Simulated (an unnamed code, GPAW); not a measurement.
# Polarising TaSi2N4 monolayer with a field along the normal

The dipole of the cell at several fields, atoms fixed. What does the strongest field give, and what length does the slope stand for?

Set-up. GPAW 26.7.0, plane waves (500 eV), PAW setups, PBE, 12×12 mesh, a dipole layer in the vacuum; geometry relaxed without an applied field with the unnamed code. The cell's area is 7.62 Å², and e/ε0 = 180.95 V Å.

Results, with one row withheld:

| field (V/Å) | dipole (e Å) |
| --- | --- |
| −0.2 | −0.0671 |
| −0.1 | −0.0335 |
| −0.05 | −0.0168 |
| 0.05 | 0.0168 |
| 0.1 | 0.0335 |
| 0.2 | 0.0671 |
| 0.3 | ? |

Q: What is the dipole at 0.3 V/Å?

Worked answer. A line through the 6 points has the slope α = 0.335 e Å per V/Å and the intercept p₀ = 0.0000 e Å (r.m.s. residual 3.1e−05). At 0.3 V/Å it gives p = 0.0000 + 0.335 × 0.3 = 0.1006 e Å; the run gives 0.1006 e Å, so the response stays linear to 0.0 % of the induced part. Dividing by ε0 and the area: α/(ε0 A) = 0.335 × 180.95 / 7.62 = 7.97 Å, against 7.04 Å between the outer nuclei.

**Limits.** This is the electronic response alone; ions that move would add to it in polar layers. Spin-polarised runs started from parallel moments; another order may lie lower. Spin-orbit coupling is left out, which matters for the heavier atoms here.

Wall times in the study that this comes from, which may hold more runs than are used here (PBE, spin-polarised, TaSi2N4, 7 atoms), on shared hosts:

| program | run | k-mesh | cutoff | hardware | runs | wall time |
| --- | --- | --- | --- | --- | --- | --- |
| unnamed code | cell relaxation | 12×12×1 | 420 eV | 4 threads of Arm Neoverse V2 | 1 | 88 s |
